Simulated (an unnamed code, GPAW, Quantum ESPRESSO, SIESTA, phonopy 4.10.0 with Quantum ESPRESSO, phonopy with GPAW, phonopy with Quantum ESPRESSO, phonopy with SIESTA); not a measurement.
**KH2PbI (P4/mmm): frozen phonons in the unit cell**

Aim: the zone-centre modes of KH2PbI (P4/mmm) from the forces on displaced atoms, in more than one program.

Main program and level: Quantum ESPRESSO 7.5; DFT PBE, plane waves, GBRV ultrasoft pseudopotentials (first level).

The structure was built from a prototype and need not be the compound's stable phase.

## (1) Starting point

Symmetry: P4/mmm, No. 123, tetragonal system. Conventional cell: a = 5.542 Å, b = 5.542 Å, c = 5.542 Å, α = 90.00°, β = 90.00°, γ = 90.00°. Nearest to K lie 8 H at 3.92 Å and 4 I at 3.92 Å. Nearest to Pb lie 4 H at 2.77 Å and 2 I at 2.77 Å. H has 2 Pb at 2.77 Å nearest. Nearest to I lie 2 Pb at 2.77 Å and 8 H at 3.92 Å and 4 K at 3.92 Å. Farther neighbours and most contacts between anions are not listed.

## (2) A first look

A cheap run with smearing and empty bands tells whether the crystal has a gap, which sets the smearing width and the k meshes later on.

This step: DFT PBE, scalar-relativistic, plane waves, PAW; PAW set soft_1 (unnamed code).

Input file input.yaml:

```yaml
crystal:
  lattice:
    - [5.54193333, 0.0, 0.0]
    - [0.0, 5.54193333, 0.0]
    - [0.0, 0.0, 5.54193333]
  atoms:
    - { symbol: K, position: [0.0, 0.0, 0.0] }
    - { symbol: Pb, position: [0.5, 0.5, 0.5] }
    - { symbol: H, position: [0.5, 0.0, 0.5] }
    - { symbol: H, position: [0.0, 0.5, 0.5] }
    - { symbol: I, position: [0.5, 0.5, 0.0] }
kpoints:
  mp_grid: { grid: [4, 4, 4] }
hamiltonian:
  xc: pbe
  pseudopotentials: { kind: paw, paw: { folder: soft_1 } }
scf:
  occupations: { method: gaussian, width: 0.1 }
output:
  forces: true
  stress: true
  eigenvalues: true
```

Started as:

```sh
dft run input.yaml --threads 4 --pin off --max-ram 9216MiB --backend cpu --events-out ev --progress --plain --runs-dir out
```

Numbers of over 12 decimals in the logs are rounded to 6 here.

What it wrote:

```text
Engine: dft, x86_64-unknown-linux-gnu
Pseudopotentials: kind: paw
Pseudopotential: K, paw, valence charge 9, recommended cutoff 420 eV (normal), soft_1/K.paw
Pseudopotential: Pb, paw, valence charge 14, recommended cutoff 420 eV (normal), soft_1/Pb.paw
Pseudopotential: H, paw, valence charge 1, recommended cutoff 420 eV (normal), soft_1/H.paw
Pseudopotential: I, paw, valence charge 17, recommended cutoff 420 eV (normal), soft_1/I.paw
Functional definition: PBE
  parameter kappa = 0.804
  parameter beta = 0.066725
  exchange = pbe_x(kappa = kappa, mu = beta*pi^2/3)
  correlation = pbe_c(beta = beta)
Crystal: 5 atoms, lattice volume = 170.210 Å³
Basis set: ecut = 420 eV, 3287 PW (Γ), exchange–correlation on 80×80×80 points (8 copies of the dense FFT grid, shifted against one another)
Bands: 26, of which v1, the nominal top of the filled ones, is band 21 counted from 1 (20 counted from 0)
[...]
--- Forces (eV/Å), atoms counted from 1 ---
  atom   1  K     -0.00000000     0.00000000     0.00000000
  atom   2  Pb     0.00000000     0.00000000     0.00000000
  atom   3  H      0.00000000     0.00000000     0.00000000
  atom   4  H      0.00000000    -0.00000000     0.00000000
  atom   5  I      0.00000000     0.00000000     0.00000000
  max |Σ_I F_I| component: 1.08e-28 eV/Å
--- Stress (GPa, compression-positive) ---
       -4.030688       0.000000       0.000000
        0.000000      -4.030688       0.000000
        0.000000       0.000000      14.634854
  P = ⅓ Tr σ = 2.1912 GPa (21.912 kbar)
--- Band table (eV; the first three rows and the last of 18) ---
  k-point 0: bands = [... 17 lower, -0.0485, -0.0485, 2.4006, 2.4697, 5.0969, 5.0969, 6.5957, 7.5952, ... 1 higher]
  k-point 1: bands = [... 17 lower, 0.1140, 0.1140, 2.5328, 2.6127, 4.4071, 4.4071, 5.8025, 7.0829, ... 1 higher]
  k-point 2: bands = [... 17 lower, 0.3052, 2.0055, 2.6009, 3.5584, 3.8344, 3.8344, 4.9943, 5.7532, ... 1 higher]
  k-point 17: bands = [... 17 lower, 0.0527, 0.9487, 0.9487, 2.9264, 5.5653, 6.6095, 6.6500, 7.1143, ... 1 higher]
[key lines of the parts left out:]
SCF converged after 8 iterations
Free energy (F): -20990.376406 eV
Fermi energy:    3.685177 eV
```

Run time: 2.7 s. Hardware: 4 threads of Intel Xeon at 2.70GHz, shared host; peak memory 0.51 GiB.

Worked out from the results:

```yaml
pressure: 2.191 GPa
volume_per_atom: 34.04 Å³
gap_on_the_k_mesh: 0.2760 eV
```

A gap of 0.28 eV on this mesh is too small to trust, so smearing is kept; the start stands at 2.2 GPa.

## (3) Relaxing the cell, Quantum ESPRESSO PBE

A level has its own equilibrium cell, which is sought here; levels that aren't relaxed below take the first one's cell. Plane waves with GBRV ultrasoft potentials: the basis doesn't move with the atoms and converges with the cutoff.

This step: DFT PBE, plane waves, GBRV ultrasoft pseudopotentials (Quantum ESPRESSO 7.5).

Input file relax.py:

```python
import os
import numpy as np
from ase.io import read, write
from ase.calculators.espresso import Espresso, EspressoProfile
from ase.constraints import FixSymmetry
from ase.optimize import BFGS
from ase.filters import FrechetCellFilter

def calculator(label):
    return Espresso(profile=EspressoProfile(command='mpirun -n 4 pw.x -nk 4', pseudo_dir=os.path.abspath('pseudo')), directory=label,
                    pseudopotentials={'K': 'K.upf', 'Pb': 'Pb.upf', 'H': 'H.upf', 'I': 'I.upf'}, kpts=(6, 6, 6),
                    input_data=dict(ecutwfc=54.0, ecutrho=324.0, occupations='smearing', smearing='gaussian', degauss=0.002, conv_thr=1e-10,
                                    mixing_beta=0.7, electron_maxstep=200, tprnfor=True, tstress=True, disk_io='none'))

atoms = read('POSCAR')
atoms.set_constraint(FixSymmetry(atoms, symprec=1e-3))
atoms.calc = calculator('relax')
opt = BFGS(FrechetCellFilter(atoms), trajectory='relax.traj')
if not opt.run(fmax=0.002, steps=80):
    raise RuntimeError('relaxation not converged')
print('cell', atoms.cell.cellpar().round(4), 'volume per atom', round(atoms.get_volume() / len(atoms), 4))
```

Input file POSCAR:

```
K  Pb H  I 
 1.0000000000000000
     5.5419333300000000    0.0000000000000000    0.0000000000000000
     0.0000000000000000    5.5419333300000000    0.0000000000000000
     0.0000000000000000    0.0000000000000000    5.5419333300000000
 K   Pb  H   I  
   1   1   2   1
Direct
  0.0000000000000000  0.0000000000000000  0.0000000000000000
  0.5000000000000000  0.5000000000000000  0.5000000000000000
  0.5000000000000000  0.0000000000000000  0.5000000000000000
  0.0000000000000000  0.5000000000000000  0.5000000000000000
  0.5000000000000000  0.5000000000000000  0.0000000000000000
```

Started as:

```sh
python relax.py
```

What it wrote:

```text
[banners, grids, parts of the stress and lines that vanish by symmetry left out]
[clock times left out]
Step          Energy          fmax
BFGS:    0    -3932.923260        3.002654
BFGS:    1    -3933.068133        2.726640
BFGS:    2    -3933.611146        1.630741
BFGS:    3    -3933.973917        0.839338
[...]
BFGS:   14    -3934.694024        0.006285
BFGS:   15    -3934.694057        0.000787
cell [ 4.7597  4.7597  6.5206 90.     90.     90.    ] volume per atom 29.544
```

Step by step:

```
step  energy less that of the first step (eV)  volume (Å³)
   1                                   0.0000       170.21
   2                                  -0.1449       170.82
   3                                  -0.6879       173.27
   4                                  -1.0507       175.26
   5                                  -1.2830       176.69
   6                                  -1.4240       177.45
   7                                  -1.5026       177.35
   8                                  -1.5333       176.36
   9                                  -1.5572       174.47
  10                                  -1.5944       170.14
  11                                  -1.6360       163.87
  12                                  -1.7206       153.92
  13                                  -1.7647       147.92
  14                                  -1.7701       146.50
  15                                  -1.7708       147.52
  16                                  -1.7708       147.72
```

```csv
cell as run,before,after,change
a (Å),5.542,4.760,-14.1 %
b (Å),5.542,4.760,-14.1 %
c (Å),5.542,6.521,+17.7 %
volume (Å³/atom),34.04,29.54,-13.2 %
```

The relaxed structure:

```
CELL_PARAMETERS angstrom
4.75967 0.00000 0.00000
0.00000 4.75967 0.00000
0.00000 0.00000 6.52056
ATOMIC_POSITIONS crystal
K 0.00000 0.00000 0.00000
Pb 0.50000 0.50000 0.50000
H 0.50000 0.00000 0.50000
H 0.00000 0.50000 0.50000
I 0.50000 0.50000 0.00000
```

Worked out from the results:

| Property | Result |
| --- | --- |
| volume per atom | 29.54 Å³ |

The cutoff is raised for this step, since the stress converges more slowly than the forces and a low one would shrink the cell.

## (4) Displaced cells, Quantum ESPRESSO PBE (own cell)

At the zone centre all cells move alike, so single atoms of the unit cell are moved, by 0.02 Å along the few directions that symmetry leaves unlike.

Input file forces.py:

```python
import os
import numpy as np
from ase.io import read, write
from ase.calculators.espresso import Espresso, EspressoProfile
from glob import glob

def calculator(label):
    return Espresso(profile=EspressoProfile(command='mpirun -n 4 pw.x -nk 4', pseudo_dir=os.path.abspath('pseudo')), directory=label,
                    pseudopotentials={'K': 'K.upf', 'Pb': 'Pb.upf', 'H': 'H.upf', 'I': 'I.upf'}, kpts=(6, 6, 6),
                    input_data=dict(ecutwfc=40.0, ecutrho=240.0, occupations='smearing', smearing='gaussian', degauss=0.002, conv_thr=1e-10,
                                    mixing_beta=0.7, electron_maxstep=200, tprnfor=True, tstress=False, disk_io='none'))

forces = []
for name in sorted(glob('POSCAR-*')):
    atoms = read(name, format='vasp')
    atoms.calc = calculator(name.replace('POSCAR', 'disp'))
    forces.append(atoms.get_forces())
    print(name, 'energy', round(atoms.get_potential_energy(), 6), 'eV  largest force', round(float(abs(forces[-1]).max()), 5), 'eV/A', flush=True)
np.save('forces.npy', np.array(forces))
```

Input file POSCAR:

```
K  Pb H  I 
 1.0000000000000000
     4.7596736000000002    0.0000000000000000    0.0000000000000000
     0.0000000000000000    4.7596736000000002    0.0000000000000000
     0.0000000000000000    0.0000000000000000    6.5205589000000002
 K   Pb  H   I  
   1   1   2   1
Direct
  0.0000000000000000  0.0000000000000000  0.0000000000000000
  0.5000000000000000  0.5000000000000000  0.5000000000000000
  0.5000000000000000  0.0000000000000000  0.5000000000000000
  0.0000000000000000  0.5000000000000000  0.5000000000000000
  0.5000000000000000  0.5000000000000000  0.0000000000000000
```

Input file displace.py:

```python
import phonopy
from phonopy.interface.calculator import read_crystal_structure, write_supercells_with_displacements

cell, info = read_crystal_structure('POSCAR', interface_mode='vasp')
ph = phonopy.Phonopy(cell, supercell_matrix=[1, 1, 1], primitive_matrix='P')
ph.generate_displacements(distance=0.02)
write_supercells_with_displacements('vasp', ph.supercell, ph.supercells_with_displacements)
ph.save('phonopy_disp.yaml')
print(len(ph.supercells_with_displacements), 'displaced supercells of', len(ph.supercell), 'atoms')
```

Started as:

```sh
python displace.py
python forces.py
```

What it wrote:

```text
POSCAR-001 energy -3934.659078 eV  largest force 0.02611 eV/A
POSCAR-002 energy -3934.658941 eV  largest force 0.04573 eV/A
POSCAR-003 energy -3934.659312 eV  largest force 0.03437 eV/A
POSCAR-004 energy -3934.658779 eV  largest force 0.03217 eV/A
```

The largest force components lie between 0.026 and 0.046 eV/Å. The forces are taken at 40 Ry, well under the cutoff of the relaxation, so they carry a larger basis error.

## (5) From forces to phonons, Quantum ESPRESSO PBE (own cell)

Forces over shifts give the constants, symmetry fills in the rest, and the drift of the forces is removed so that the acoustic modes vanish at Γ.

Input file phonons.py:

```python
import numpy as np
import phonopy

ph = phonopy.load('phonopy_disp.yaml', produce_fc=False, is_nac=False)
f = np.load('forces.npy')
ph.forces = f - f.mean(axis=1, keepdims=True)
ph.produce_force_constants()
ph.symmetrize_force_constants()
ph.run_qpoints([[0, 0, 0]])
print('THz', np.round(ph.qpoints.frequencies[0], 3))
ph.set_irreps([0, 0, 0], degeneracy_tolerance=0.05)
ph.show_irreps()
```

Started as:

```sh
python phonons.py
```

What it wrote:

```text
THz [-28.29  -28.29   -8.392  -7.614  -0.      0.      0.      0.777   0.777
   1.533   2.977   4.225   4.225  12.992  12.992]

-------------------------------
  Irreducible representations
-------------------------------
q-point: [0. 0. 0.]
Point group: 4/mmm
Point group at q-point: 4/mmm

Original rotation matrices:

     1         2         3         4         5         6
 --------  --------  --------  --------  --------  --------
  1  0  0  -1  0  0   0 -1  0   0  1  0  -1  0  0   1  0  0
  0  1  0   0 -1  0   1  0  0  -1  0  0   0 -1  0   0  1  0
  0  0  1   0  0 -1   0  0  1   0  0 -1   0  0  1   0  0 -1

     7         8         9        10        11        12
 --------  --------  --------  --------  --------  --------
  0  1  0   0 -1  0   1  0  0  -1  0  0   0 -1  0   0  1  0
 -1  0  0   1  0  0   0 -1  0   0  1  0  -1  0  0   1  0  0
  0  0  1   0  0 -1   0  0 -1   0  0  1   0  0 -1   0  0  1

    13        14        15        16
 --------  --------  --------  --------
 -1  0  0   1  0  0   0  1  0   0 -1  0
  0  1  0   0 -1  0   1  0  0  -1  0  0
  0  0 -1   0  0  1   0  0 -1   0  0  1

Transformation matrix:

 1.000  0.000  0.000
 0.000  1.000  0.000
 0.000  0.000  1.000

Rotation matrices after transformation matrix:

     E         i        C4        S4        C2        sgh
 --------  --------  --------  --------  --------  --------
  1  0  0  -1  0  0   0 -1  0   0  1  0  -1  0  0   1  0  0
  0  1  0   0 -1  0   1  0  0  -1  0  0   0 -1  0   0  1  0
  0  0  1   0  0 -1   0  0  1   0  0 -1   0  0  1   0  0 -1

    C4        S4        C2'       sgv      C2''       sgd
 --------  --------  --------  --------  --------  --------
  0  1  0   0 -1  0   1  0  0  -1  0  0   0 -1  0   0  1  0
 -1  0  0   1  0  0   0 -1  0   0  1  0  -1  0  0   1  0  0
  0  0  1   0  0 -1   0  0 -1   0  0  1   0  0 -1   0  0  1

    C2'       sgv      C2''       sgd
 --------  --------  --------  --------
 -1  0  0   1  0  0   0  1  0   0 -1  0
  0  1  0   0 -1  0   1  0  0  -1  0  0
  0  0 -1   0  0  1   0  0 -1   0  0  1

Character table:

  1 ( -28.290): Eu
    ( 2,   0.0) ( 2, 180.0) ( 0,   0.0) ( 0,   0.0) ( 2, 180.0) ( 2,   0.0)
    ( 0,   0.0) ( 0,   0.0) ( 0,   0.0) ( 0,   0.0) ( 0,   0.0) ( 0,   0.0)
    ( 0,   0.0) ( 0,   0.0) ( 0,   0.0) ( 0,   0.0)

  3 (  -8.392): B2u
    ( 1,   0.0) ( 1, 180.0) ( 1, 180.0) ( 1,   0.0) ( 1,   0.0) ( 1, 180.0)
    ( 1, 180.0) ( 1,   0.0) ( 1, 180.0) ( 1,   0.0) ( 1,   0.0) ( 1, 180.0)
    ( 1, 180.0) ( 1,   0.0) ( 1,   0.0) ( 1, 180.0)

  4 (  -7.614): A2u
    ( 1,   0.0) ( 1, 180.0) ( 1,   0.0) ( 1, 180.0) ( 1,   0.0) ( 1, 180.0)
    ( 1,   0.0) ( 1, 180.0) ( 1, 180.0) ( 1,   0.0) ( 1, 180.0) ( 1,   0.0)
    ( 1, 180.0) ( 1,   0.0) ( 1, 180.0) ( 1,   0.0)

  5 (  -0.000): Not found. Try adjusting tolerance value in IRREPS.
    ( 3,   0.0) ( 3, 180.0) ( 1,   0.0) ( 1, 180.0) ( 1, 180.0) ( 1,   0.0)
    ( 1,   0.0) ( 1, 180.0) ( 1, 180.0) ( 1,   0.0) ( 1, 180.0) ( 1,   0.0)
    ( 1, 180.0) ( 1,   0.0) ( 1, 180.0) ( 1,   0.0)

  8 (   0.777): Eu
    ( 2,   0.0) ( 2, 180.0) ( 0,   0.0) ( 0,   0.0) ( 2, 180.0) ( 2,   0.0)
    ( 0,   0.0) ( 0,   0.0) ( 0,   0.0) ( 0,   0.0) ( 0,   0.0) ( 0,   0.0)
    ( 0,   0.0) ( 0,   0.0) ( 0,   0.0) ( 0,   0.0)

 10 (   1.533): A2u
    ( 1,   0.0) ( 1, 180.0) ( 1,   0.0) ( 1, 180.0) ( 1,   0.0) ( 1, 180.0)
    ( 1,   0.0) ( 1, 180.0) ( 1, 180.0) ( 1,   0.0) ( 1, 180.0) ( 1,   0.0)
    ( 1, 180.0) ( 1,   0.0) ( 1, 180.0) ( 1,   0.0)

 11 (   2.977): A2u
    ( 1,   0.0) ( 1, 180.0) ( 1,   0.0) ( 1, 180.0) ( 1,   0.0) ( 1, 180.0)
    ( 1,   0.0) ( 1, 180.0) ( 1, 180.0) ( 1,   0.0) ( 1, 180.0) ( 1,   0.0)
    ( 1, 180.0) ( 1,   0.0) ( 1, 180.0) ( 1,   0.0)

 12 (   4.225): Eu
    ( 2,   0.0) ( 2, 180.0) ( 0,   0.0) ( 0,   0.0) ( 2, 180.0) ( 2,   0.0)
    ( 0,   0.0) ( 0,   0.0) ( 0,   0.0) ( 0,   0.0) ( 0,   0.0) ( 0,   0.0)
    ( 0,   0.0) ( 0,   0.0) ( 0,   0.0) ( 0,   0.0)

 14 (  12.992): Eu
    ( 2,   0.0) ( 2, 180.0) ( 0,   0.0) ( 0,   0.0) ( 2, 180.0) ( 2,   0.0)
    ( 0,   0.0) ( 0,   0.0) ( 0,   0.0) ( 0,   0.0) ( 0,   0.0) ( 0,   0.0)
    ( 0,   0.0) ( 0,   0.0) ( 0,   0.0) ( 0,   0.0)
```

Numbers from this step:

* highest optical zone-centre mode (no LO-TO term): 433.4 cm⁻¹
* lowest optical zone-centre mode: -943.6 cm⁻¹

No LO-TO term; unit eigenvectors of the mass-weighted matrix. Modes at Γ, with each element's share of the kinetic energy (negative means imaginary):

```csv
mode,frequency (cm⁻¹),K %,Pb %,H %,I %
1,-943.6,0,1,99,0
2,-943.6,0,1,99,0
3,-279.9,0,0,100,0
4,-254.0,13,1,87,0
5,0.0,10,55,1,34
6,0.0,10,55,1,34
7,0.0,10,55,1,34
8,25.9,13,44,1,43
9,25.9,13,44,1,43
10,51.1,50,3,6,41
11,99.3,26,41,7,25
12,140.9,76,0,0,24
13,140.9,76,0,0,24
14,433.4,0,1,99,0
15,433.4,0,1,99,0
```

Displacements in mode 1 (-943.6 cm⁻¹), the largest set to 1:
```
K1   0.00  0.00  0.00
Pb2  0.00 -0.01  0.00
H3   0.00  1.00  0.00
H4   0.00 -0.02  0.00
I5   0.00  0.00  0.00
```

Displacements in mode 10 (51.1 cm⁻¹), the largest set to 1:
```
K1   0.00  0.00  0.67
Pb2  0.00  0.00  0.07
H3   0.00  0.00  1.00
H4   0.00  0.00  1.00
I5   0.00  0.00 -0.33
```

The lowest optical mode at Γ is imaginary, 944i cm⁻¹.

## (6) Displaced cells, GPAW PBE dzp

Atomic orbitals (dzp) on a grid make a smaller and less complete basis than plane waves.

This step: DFT PBE, scalar-relativistic, numerical atomic orbitals (dzp), GPAW PAW setups (GPAW 26.7.0).

Input file forces.py:

```python
import os
import numpy as np
from ase.io import read, write
from gpaw import GPAW, FermiDirac
from glob import glob
from ase.parallel import parprint, world

def calculator(label):
    return GPAW(mode='lcao', basis='dzp', h=0.14, xc='PBE', kpts={'size': (6, 6, 6), 'gamma': True},
                occupations=FermiDirac(0.01), convergence={'density': 1e-7}, maxiter=200, txt=label + '.txt')

forces = []
for name in sorted(glob('POSCAR-*')):
    atoms = read(name, format='vasp')
    atoms.calc = calculator(name.replace('POSCAR', 'disp'))
    forces.append(atoms.get_forces())
    parprint(name, 'energy', round(atoms.get_potential_energy(), 6), 'eV  largest force', round(float(abs(forces[-1]).max()), 5), 'eV/A', flush=True)
if world.rank == 0:
    np.save('forces.npy', np.array(forces))
```

POSCAR is that of step 4.

displace.py is that of step 4.

Started as:

```sh
python displace.py
mpirun -n 4 gpaw python forces.py
```

What it wrote:

```text
POSCAR-001 energy -13.116375 eV  largest force 0.03623 eV/A
POSCAR-002 energy -13.116224 eV  largest force 0.0637 eV/A
POSCAR-003 energy -13.116724 eV  largest force 0.04193 eV/A
POSCAR-004 energy -13.116261 eV  largest force 0.04118 eV/A
```

Worked out from the results:

```
net force left over, by displaced cell : 0.00534, 0.00761, 0.0072, 0.01184 eV/Å
```

The largest force components lie between 0.036 and 0.064 eV/Å. The forces don't sum to zero: up to 0.012 eV/Å is left over, a ripple of the grid that the frequencies inherit.

[end of part 1 of 2]

[Host names and launcher messages were left out of these logs when they were recorded.]

[Logs are printed without paths, hosts, clocks, repeated set-up lines and the standing remarks that a program may print on its own settings, such as how far it seeks lower states.]

[Hosts, paths, dates, database ids (printed as entryN), source tags and the programs' standing remarks are cut or masked in the printed files.]
